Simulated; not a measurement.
# Simulated STM of Cu(311), part 2 of 3

Aim: Tersoff-Hamann images and vacuum spectra of Cu(311).

Plane-wave DFT, LDA, built-in PAW (the session's first sound run).

So far, work function, upper face (eV): step 2 (relaxation) 4.84.

### 3. Images and spectra

This step: plane-wave DFT, LDA, built-in PAW; Tersoff-Hamann images.

In the Tersoff-Hamann model the current follows the density of the states between the Fermi level and the bias, at the tip's place. That density is a faint tail, so the mesh is dense, empty bands are added and converged tightly, and narrow windows give the spectrum.

Input file input.yaml:

```yaml
crystal:
  lattice:
    - [2.55265548, 0.0, 0.0]
    - [-1.27632774, 4.23310022, 0.0]
    - [0.0, 0.0, 25.7076476314]
  atoms:
    - { symbol: Cu, position: [0.81818182, 0.63636364, 0.3306409097] }
    - { symbol: Cu, position: [0.09090909, 0.18181818, 0.3729806823] }
    - { symbol: Cu, position: [0.363636365, 0.72727273, 0.4153204549] }
    - { symbol: Cu, position: [0.6379194196, 0.2760753045, 0.4543962592] }
    - { symbol: Cu, position: [0.9142615573, 0.8293127555, 0.4943525851] }
    - { symbol: Cu, position: [0.1913478103, 0.3837521232, 0.5349420676] }
    - { symbol: Cu, position: [0.4654783071, 0.9325069593, 0.5733784198] }
    - { symbol: Cu, position: [0.7494851419, 0.5002058829, 0.6164390737] }
    - { symbol: Cu, position: [0.0248109349, 0.0519306004, 0.6489813615] }
kpoints:
  mp_grid: { grid: [24, 14, 1] }
hamiltonian:
  xc: lda
scf:
  occupations: { method: fermi_dirac, width: 0.05 }
  convergence: { dr2_threshold: 1.0e-09 }
  n_extra_bands: 20
efield:
  axis: 3
  dipole_correction: true
  ramp_position: 0.97
  ramp_width: 0.06
output:
  band_densities:
    - { e_range: [-0.2, 0] }
    - { e_range: [-0.7, 0] }
    - { e_range: [-1.5, 0] }
    - { e_range: [0, 0.2] }
    - { e_range: [0, 0.7] }
    - { e_range: [0, 1.5] }
    - { e_range: [-2.0, -1.8] }
    - { e_range: [-1.8, -1.6] }
    - { e_range: [-1.6, -1.4] }
    - { e_range: [-1.4, -1.2] }
    - { e_range: [-1.2, -1.0] }
    - { e_range: [-1.0, -0.8] }
    - { e_range: [-0.8, -0.6] }
    - { e_range: [-0.6, -0.4] }
    - { e_range: [-0.4, -0.2] }
    - { e_range: [0.2, 0.4] }
    - { e_range: [0.4, 0.6] }
    - { e_range: [0.6, 0.8] }
    - { e_range: [0.8, 1.0] }
    - { e_range: [1.0, 1.2] }
    - { e_range: [1.2, 1.4] }
    - { e_range: [1.4, 1.6] }
    - { e_range: [1.6, 1.8] }
    - { e_range: [1.8, 2.0] }
  band_residual_tolerance: 0.0001
  dos: { projected: true, e_range: [-5, 4] }
  write_potential: true
  write_density: true
  volumetric_format: npy
```

Run with:

```
> dft run input.yaml --threads 4 --pin off --max-ram 6144MiB --backend cpu --events-out ev --progress --plain --runs-dir out
```

Numbers of over 12 decimals in the logs are rounded to 6 here.

Output:

```text
[...]
Crystal: 9 atoms, lattice volume = 277.788 Å³
Basis set: ecut = 420 eV, 5475 PW (Γ)
Bands: 106, of which v1, the nominal top of the filled ones, is band 86 counted from 1 (85 counted from 0)
Symmetry: 1 space group operations
[...]
k-points: 170 of 336 (time reversal used)
[...]
SCF iter   1: F=—  HF=-58998.496820 eV  |F-HF|=—  |Δ(HF+E_count)|=         —  Δρ=1.39e-2  dr2=3.86e-1  ethr=1.77e-3  p=-0.005 e·Å  D=-3.27e-3 V/Å  ΔV_dip=0.08 eV  dr2_dipole=2.95e-2  V_vac-E_F(+/−)=4.67/4.59 eV  ⟨swp⟩=7.6  Hψ=77425  notcnv=0  defer=1176
[...]
SCF iter  13: F=-58998.437978 eV  HF=-58998.437978 eV  |F-HF|=6.62e-10  |Δ(HF+E_count)|=   1.57e-8  Δρ=3.93e-7  dr2=6.11e-10  ethr=1.00e-12  p=-0.004 e·Å  D=-2.72e-3 V/Å  ΔV_dip=0.07 eV  dr2_dipole=6.19e-11  V_vac-E_F(+/−)=4.85/4.78 eV  ⟨swp⟩=18.2  Hψ=99834  notcnv=0
SCF 1 converged in 13 iterations: F = -58998.437978 eV  dr2 = 6.11e-10
[...]
SCF converged after 13 iterations
Free energy (F): -58998.437978 eV
[...]
Internal energy: -58998.411388 eV  (E = F + TS)
E sigma→0 (E₀):  -58998.424683 eV
Entropy (-TS):   -0.026589 eV (-2.954 meV/atom)
Fermi energy:    3.314750 eV
Dipole field:    D = -0.002715 V/Å  (p = -0.004168 e·Å, saw-weighted, corrected)
Work function:   Φ+ = 4.8478 eV   Φ− = 4.7780 eV
[...]
--- Band table (eV; the first three rows and the last of 170) ---
  k-point 0: bands = [... 82 lower, 1.7993, 1.8378, 1.8599, 2.9279, 3.0056, 4.4313, 4.9289, 5.7321, ... 16 higher]
  k-point 1: bands = [... 82 lower, 1.7978, 1.8404, 1.8610, 2.7251, 2.9954, 4.1294, 4.9285, 5.5697, ... 16 higher]
  k-point 2: bands = [... 82 lower, 1.8059, 1.8445, 1.8642, 2.2856, 3.0148, 3.5357, 4.8725, 4.9971, ... 16 higher]
  k-point 169: bands = [... 82 lower, 3.0923, 3.2676, 3.6655, 4.4218, 4.9647, 5.6588, 6.1356, 6.8090, ... 16 higher]
--- Band densities, each state counted as filled ---
  window                                       electrons  max residual (eV)  cut levels
  e_range: [-0.2, 0]                            0.654762             4.2e-6           0
  e_range: [-0.7, 0]                            2.113095             4.2e-6           0
  e_range: [-1.5, 0]                            7.041667             4.2e-6           0
  e_range: [0, 0.2]                             0.595238             3.0e-5           0
  e_range: [0, 0.7]                             1.922619             4.3e-5           0
  e_range: [0, 1.5]                             4.035714             4.8e-5           0
  e_range: [-2, -1.8]                           7.357143             2.7e-6           0
  e_range: [-1.8, -1.6]                         8.500000             2.8e-6           0
  e_range: [-1.6, -1.4]                         5.625000             2.8e-6           0
  e_range: [-1.4, -1.2]                         1.035714             2.8e-6           0
  e_range: [-1.2, -1]                           0.738095             2.8e-6           0
  e_range: [-1, -0.8]                           0.696429             2.8e-6           0
  e_range: [-0.8, -0.6]                         0.535714             2.7e-6           0
  e_range: [-0.6, -0.4]                         0.654762             2.8e-6           0
  e_range: [-0.4, -0.2]                         0.505952             2.6e-6           0
  e_range: [0.2, 0.4]                           0.547619             3.3e-5           0
  e_range: [0.4, 0.6]                           0.476190             4.3e-5           0
  e_range: [0.6, 0.8]                           0.577381             4.8e-5           0
  e_range: [0.8, 1]                             0.440476             4.8e-5           0
  e_range: [1, 1.2]                             0.660714             4.8e-5           0
  e_range: [1.2, 1.4]                           0.583333             4.5e-5           0
  e_range: [1.4, 1.6]                           0.369048             2.6e-5           0
  e_range: [1.6, 1.8]                           0.666667             4.9e-5           0
  e_range: [1.8, 2]                             0.500000             4.7e-5           0
```

It took 8 min on 4 threads of Arm Neoverse N1, shared host; peak memory 4.5 GiB.

Reading the cycles: dr2 is the Hartree energy of the density residual (eV), the measure of convergence; HF is the Harris–Foulkes estimate of the energy, which meets the free energy F at convergence.

Numbers from this step:

- energy at zero smearing: -58998.4247 eV
- work function, upper face: 4.848 eV
- work function, lower face: 4.778 eV
- dipole along the normal: -0.004168 e·Å
- decay constant at -0.2 V: 1.157 Å⁻¹
- decay constant at -0.7 V: 1.174 Å⁻¹
- decay constant at -1.5 V: 1.215 Å⁻¹
- decay constant at +0.2 V: 1.154 Å⁻¹
- decay constant at +0.7 V: 1.158 Å⁻¹
- decay constant at +1.5 V: 1.146 Å⁻¹
- step between the vacuum levels: 0.06981 eV

Tip height over the top atom over a1 and a2. Constant current at the density 5.640e-04 e/Å^3, sample bias +0.7 V.

Values in Å, 12 rows by 16 columns, each cell a mean:
```
2.59 2.59 2.58 2.58 2.58 2.57 2.57 2.57 2.57 2.57 2.57 2.58 2.58 2.59 2.59 2.59
2.51 2.50 2.50 2.50 2.49 2.49 2.49 2.48 2.49 2.49 2.49 2.50 2.50 2.51 2.51 2.51
2.40 2.39 2.39 2.39 2.38 2.38 2.38 2.38 2.38 2.39 2.39 2.39 2.40 2.40 2.40 2.40
2.31 2.31 2.30 2.30 2.30 2.30 2.29 2.30 2.30 2.30 2.31 2.31 2.31 2.31 2.31 2.31
2.27 2.27 2.26 2.26 2.26 2.26 2.26 2.26 2.27 2.27 2.27 2.27 2.27 2.27 2.27 2.27
2.30 2.30 2.30 2.30 2.30 2.30 2.30 2.30 2.30 2.30 2.30 2.30 2.30 2.30 2.30 2.30
2.39 2.39 2.39 2.39 2.39 2.39 2.39 2.39 2.39 2.39 2.38 2.38 2.38 2.38 2.39 2.39
2.49 2.49 2.49 2.49 2.49 2.49 2.48 2.48 2.48 2.48 2.47 2.47 2.47 2.48 2.48 2.48
2.58 2.58 2.58 2.58 2.58 2.57 2.57 2.57 2.56 2.56 2.56 2.56 2.56 2.56 2.57 2.57
2.63 2.63 2.63 2.63 2.63 2.63 2.62 2.62 2.61 2.61 2.61 2.61 2.62 2.62 2.63 2.63
2.66 2.66 2.66 2.65 2.65 2.65 2.64 2.64 2.64 2.64 2.64 2.64 2.64 2.65 2.65 2.66
2.64 2.64 2.64 2.64 2.63 2.63 2.62 2.62 2.62 2.62 2.62 2.63 2.63 2.64 2.64 2.64
```
Columns: a1 from 0 to 0.944; rows upwards: a2 from 0 to 0.967.

Tip height over the top atom over a1 and a2. Constant current at the density 4.186e-05 e/Å^3, sample bias +1.5 V.

Values in Å, 12 rows by 16 columns, each cell a mean:
```
4.04 4.03 4.03 4.03 4.03 4.03 4.03 4.03 4.03 4.03 4.03 4.03 4.03 4.03 4.03 4.04
3.98 3.98 3.98 3.98 3.98 3.98 3.98 3.98 3.98 3.98 3.98 3.98 3.98 3.98 3.98 3.98
3.92 3.92 3.92 3.92 3.92 3.92 3.92 3.92 3.92 3.92 3.92 3.92 3.92 3.92 3.92 3.92
3.88 3.88 3.88 3.88 3.88 3.88 3.88 3.88 3.88 3.88 3.88 3.88 3.88 3.88 3.88 3.88
3.87 3.87 3.87 3.87 3.87 3.87 3.87 3.87 3.87 3.87 3.87 3.87 3.87 3.87 3.87 3.87
3.90 3.90 3.90 3.90 3.90 3.90 3.90 3.90 3.90 3.90 3.90 3.90 3.90 3.90 3.90 3.90
3.96 3.96 3.96 3.96 3.96 3.96 3.96 3.96 3.96 3.96 3.96 3.96 3.96 3.96 3.96 3.96
4.02 4.02 4.02 4.02 4.02 4.02 4.02 4.02 4.02 4.02 4.01 4.01 4.02 4.02 4.02 4.02
4.06 4.07 4.07 4.07 4.06 4.06 4.06 4.06 4.06 4.06 4.06 4.06 4.06 4.06 4.06 4.06
4.09 4.09 4.09 4.09 4.09 4.09 4.09 4.09 4.09 4.09 4.09 4.09 4.09 4.09 4.09 4.09
4.10 4.10 4.10 4.10 4.09 4.09 4.09 4.09 4.09 4.09 4.09 4.09 4.09 4.09 4.09 4.10
4.08 4.08 4.08 4.08 4.08 4.08 4.08 4.07 4.07 4.07 4.08 4.08 4.08 4.08 4.08 4.08
```
Columns: a1 from 0 to 0.944; rows upwards: a2 from 0 to 0.967.

Tip height over the top atom over a1 and a2. Constant current at the density 6.907e-06 e/Å^3, sample bias -0.2 V.

Ten even steps from '_' (3.92 Å) to '@' (4.06 Å), each cell a mean:
```
@@@@@@@@@@@@@@@@@@@@@@@@@@@@@@@@@@@@
%%%%%%%%%%%%%%%%%%%%%%%%%%%%%%%%%%%%
####################################
********++++++++++++++++************
====================================
------------------------------------
::::..................::::::::::::::
....__________________..............
____________________________________
____________________________________
____________________________________
____________________________________
....................................
------------------------------------
====================================
************++++++++++++++++++++++++
####################################
%%%%%%%%%%%%%%%%%%%%%%%%%%%%%%%%%%%%
@@@@@@@@@@@@@@@@@@@@%%%%@@@@@@@@@@@@
@@@@@@@@@@@@@@@@@@@@@@@@@@@@@@@@@@@@
@@@@@@@@@@@@@@@@@@@@@@@@@@@@@@@@@@@@
@@@@@@@@@@@@@@@@@@@@@@@@@@@@@@@@@@@@
```
Columns: a1 from 0 to 0.944; rows upwards: a2 from 0 to 0.967.

Tip height over the top atom over a1 and a2. Constant current at the density 2.013e-05 e/Å^3, sample bias -1.5 V.

Ten even steps from '0' (3.91 Å) to '9' (4.07 Å), each cell a mean:
```
999988888888889999
888888887788888888
777766666666777777
555555555555555555
444444444444444444
222222222222223333
111111111111111111
000000000000000000
000000000000000000
000000000000000000
000000000000000000
111111111111111111
222222222222222222
333333333333333333
555555555555555555
666666666666666666
777777777777777777
888888888888888888
999999999999999999
999999999999999999
999999999999999999
999999999999999999
```
Columns: a1 from 0 to 0.944; rows upwards: a2 from 0 to 0.967.

Density over a1 and a2. Constant height 4 Å over the top atom, sample bias -1.5 V.

Values in units of 1e-5 e/Å³, 12 rows by 16 columns, each cell a mean:
```
2.3 2.3 2.3 2.3 2.3 2.3 2.3 2.3 2.3 2.3 2.3 2.3 2.3 2.3 2.3 2.3
2.1 2.1 2.1 2.1 2.1 2.1 2.1 2.1 2.1 2.1 2.1 2.1 2.1 2.1 2.1 2.1
1.9 1.9 1.9 1.9 1.9 1.9 1.9 1.9 1.9 1.9 1.9 1.9 1.9 1.9 1.9 1.9
1.8 1.8 1.8 1.8 1.8 1.8 1.8 1.8 1.8 1.8 1.8 1.8 1.8 1.8 1.8 1.8
1.7 1.7 1.7 1.7 1.7 1.7 1.7 1.7 1.7 1.7 1.7 1.7 1.7 1.7 1.7 1.7
1.7 1.7 1.7 1.7 1.7 1.7 1.7 1.7 1.7 1.7 1.7 1.7 1.7 1.7 1.7 1.7
1.8 1.8 1.8 1.8 1.8 1.8 1.8 1.8 1.8 1.8 1.8 1.8 1.8 1.8 1.8 1.8
1.9 1.9 1.9 1.9 1.9 1.9 1.9 1.9 1.9 1.9 1.9 1.9 1.9 1.9 1.9 1.9
2.1 2.1 2.1 2.1 2.1 2.1 2.1 2.1 2.1 2.1 2.1 2.1 2.1 2.1 2.1 2.1
2.3 2.3 2.3 2.3 2.3 2.3 2.3 2.3 2.3 2.3 2.3 2.3 2.3 2.3 2.3 2.3
2.4 2.4 2.4 2.4 2.4 2.4 2.4 2.4 2.4 2.4 2.4 2.4 2.4 2.4 2.4 2.4
2.4 2.4 2.4 2.4 2.4 2.4 2.4 2.4 2.4 2.4 2.4 2.4 2.4 2.4 2.4 2.4
```
Columns: a1 from 0 to 0.944; rows upwards: a2 from 0 to 0.967.

Table of local density of states 4 A over the top atom by energy, zero at the Fermi level; values in e/(Å³ eV):

| energy (eV) | mean over the cell | over Cu (atom 9) |
| --- | --- | --- |
| -1.90 | 6.4e-6 | 8.9e-6 |
| -1.70 | 1.1e-5 | 1.5e-5 |
| -1.50 | 1.1e-5 | 1.4e-5 |
| -1.30 | 7.2e-6 | 8.9e-6 |
| -1.10 | 6.7e-6 | 8.3e-6 |
| -0.90 | 7.6e-6 | 9.2e-6 |
| -0.70 | 5.8e-6 | 7.1e-6 |
| -0.50 | 5.6e-6 | 6.7e-6 |
| -0.30 | 2.9e-5 | 3.3e-5 |
| -0.10 | 3.5e-5 | 4.0e-5 |
| 0.10 | 2.7e-5 | 3.1e-5 |
| 0.30 | 2.2e-5 | 2.4e-5 |
| 0.50 | 3.5e-5 | 4.1e-5 |
| 0.70 | 2.6e-5 | 3.3e-5 |
| 0.90 | 3.3e-5 | 3.9e-5 |
| 1.10 | 2.5e-5 | 2.9e-5 |
| 1.30 | 3.8e-5 | 4.5e-5 |
| 1.50 | 3.8e-5 | 4.3e-5 |
| 1.70 | 1.9e-4 | 2.3e-4 |
| 1.90 | 1.4e-4 | 1.8e-4 |

States from 0 to 1.5 eV. The planar mean of the window's density by height over the top atom:

| height over the top atom (Å) | planar mean of the window's density (e/Å³) |
| --- | --- |
| 1.50 | 0.00884 |
| 1.75 | 0.00559 |
| 2.00 | 0.00342 |
| 2.25 | 0.00205 |
| 2.50 | 0.00121 |
| 2.75 | 7.0e-4 |
| 3.00 | 4.0e-4 |
| 3.25 | 2.3e-4 |
| 3.50 | 1.3e-4 |
| 3.75 | 7.4e-5 |
| 4.00 | 4.2e-5 |
| 4.25 | 2.4e-5 |
| 4.50 | 1.3e-5 |
| 4.75 | 7.4e-6 |
| 5.00 | 4.1e-6 |
| 5.25 | 2.3e-6 |
| 5.50 | 1.3e-6 |
| 5.75 | 7.3e-7 |
| 6.00 | 4.1e-7 |
| 6.25 | 2.3e-7 |
| 6.50 | 1.3e-7 |
| 6.75 | 7.3e-8 |
| 7.00 | 4.2e-8 |
| 7.25 | 2.4e-8 |

Projected DOS per atom over height of the atomic layer and energy from the Fermi level. Layers: Cu Cu Cu Cu Cu Cu Cu Cu Cu from below.

Values in states/eV, 22 rows by 9 columns, each cell a mean:
```
0.09 0.08 0.05 0.05 0.06 0.05 0.05 0.08 0.10
0.07 0.10 0.07 0.07 0.09 0.08 0.07 0.10 0.08
0.08 0.09 0.07 0.09 0.07 0.10 0.07 0.09 0.09
0.15 0.13 0.11 0.13 0.10 0.13 0.12 0.12 0.14
0.17 0.15 0.12 0.14 0.12 0.13 0.12 0.13 0.15
0.17 0.17 0.14 0.15 0.13 0.14 0.13 0.15 0.15
0.17 0.20 0.17 0.16 0.15 0.16 0.16 0.18 0.16
0.23 0.19 0.21 0.15 0.18 0.16 0.20 0.18 0.21
0.25 0.20 0.24 0.18 0.20 0.18 0.23 0.21 0.24
0.33 0.23 0.25 0.23 0.23 0.23 0.26 0.22 0.32
0.36 0.28 0.26 0.24 0.26 0.24 0.26 0.26 0.34
0.38 0.32 0.29 0.28 0.26 0.28 0.27 0.31 0.36
0.64 0.46 0.34 0.32 0.30 0.32 0.33 0.44 0.58
6.31 3.85 2.62 2.61 2.22 2.38 2.40 3.21 4.62
5.50 3.61 3.40 3.35 3.06 3.54 3.22 3.84 5.13
4.38 3.47 2.77 2.84 3.31 3.16 2.62 3.50 4.22
3.27 3.73 2.96 2.73 2.21 2.41 2.61 3.44 2.96
2.39 3.34 3.27 3.33 3.74 3.36 2.55 3.17 2.54
1.14 2.53 2.32 2.53 2.78 2.87 2.61 2.64 2.27
0.65 1.69 2.47 2.01 1.58 1.70 2.39 1.63 1.04
0.64 1.17 2.37 2.34 2.42 2.22 2.78 1.48 0.89
0.28 0.60 1.15 1.26 1.40 1.21 1.62 0.81 0.57
```
Columns: height of the atomic layer (Å) from 8.5 to 16.7 (not evenly spaced); rows upwards: energy from the Fermi level (eV) from -4.97 to 3.92.

Band density in the cb plane at fractional x = 0.025, with atoms of Cu within 0.2 Å of it.

Ten steps, logarithmic in the rise over the least value, from '0' (0.00 × 1e-2 Å⁻³) to '9' (7.84 × 1e-2 Å⁻³), each cell a mean:
```
00012333333333333346643333332465443210000000
00112344433333333369963333333344433210000000
00123455542233333357743333333334332110000000
00123455643233333334433333333333322100000000
00123445643233333333333333344443321100000000
00123444433233333333333333344443321100000000
00112333333333333333346543334333322100000000
00012233333433333333457643333333332110000000
00011223346753333333445543333334433210000000
00001223348974333333333333322355543210000000
00001223347864333333333333322598654210000000
00011223334444333333333333322699654210000000
```
Columns run along c (16.0 Å, from fractional 0.22 to 0.84 of the cell), rows up along b (4.4 Å). Atoms in or near the plane, at fractional coordinates: Cu at (0.37, 0.18), Cu at (0.65, 0.05).

Band density in the cb plane at fractional x = 0.025, with atoms of Cu within 0.2 Å of it.

Ten steps, logarithmic in the rise over the least value, from '0' (0.00 Å⁻³) to '9' (0.29 Å⁻³), each cell a mean:
```
00011233333333322346643333322466432110000000
00012334332233333369953333322334332100000000
00012344432233333357743333333333321100000000
00112345642233333334433333333333221000000000
00112345642223333333333333344433211000000000
00012344432223333333333333334433211000000000
00012233332222333333346533334333221100000000
00011223333433333333347643333333321100000000
00001122346753333333345533222233432100000000
00001122348973333333333333222355543110000000
00001122347863333333333333222699643210000000
00001122334443322333333333222699543210000000
```
Columns run along c (16.0 Å, from fractional 0.22 to 0.84 of the cell), rows up along b (4.4 Å). Atoms in or near the plane, at fractional coordinates: Cu at (0.37, 0.18), Cu at (0.65, 0.05).

Band density in the cb plane at fractional x = 0.025, with atoms of Cu within 0.2 Å of it.

Values in Å⁻³, 7 rows by 16 columns, each cell a mean:
```
0.0 0.0 0.0 0.0 0.0 0.0 0.1 0.3 0.0 0.0 0.0 0.2 0.0 0.0 0.0 0.0
0.0 0.0 0.1 0.1 0.0 0.0 0.1 0.2 0.0 0.0 0.0 0.0 0.0 0.0 0.0 0.0
0.0 0.0 0.2 0.2 0.0 0.0 0.0 0.0 0.0 0.0 0.1 0.0 0.0 0.0 0.0 0.0
0.0 0.0 0.0 0.0 0.0 0.0 0.0 0.0 0.1 0.0 0.1 0.0 0.0 0.0 0.0 0.0
0.0 0.0 0.0 0.1 0.1 0.0 0.0 0.0 0.2 0.0 0.0 0.0 0.0 0.0 0.0 0.0
0.0 0.0 0.0 0.3 0.6 0.0 0.0 0.0 0.0 0.0 0.0 0.2 0.0 0.0 0.0 0.0
0.0 0.0 0.0 0.1 0.2 0.0 0.0 0.0 0.0 0.0 0.2 1.1 0.0 0.0 0.0 0.0
```
Columns run along c (16.0 Å, from fractional 0.22 to 0.84 of the cell), rows up along b (4.4 Å). Atoms in or near the plane, at fractional coordinates: Cu at (0.37, 0.18), Cu at (0.65, 0.05).

By hand: a state at energy E under a flat barrier decays with κ = 0.512 √(barrier in eV) Å⁻¹. For the window at +0.2 V the mean barrier is 4.85 − (+0.10) = 4.75 eV, so κ = 1.12 Å⁻¹ for states at the zone centre; the fit gives 1.15 Å⁻¹. It is larger, as for states with momentum along the surface, which decay faster.

Over the biases and setpoints the corrugation runs from 0.14 to 0.44 Å.

[end of part 2 of 3]

[Logs are printed without paths, hosts, clocks, repeated set-up lines and the standing remarks that a program may print on its own settings, such as how far it seeks lower states.]

[Hosts, paths, dates, database ids (printed as entryN), source tags and the programs' standing remarks are cut or masked in the printed files.]
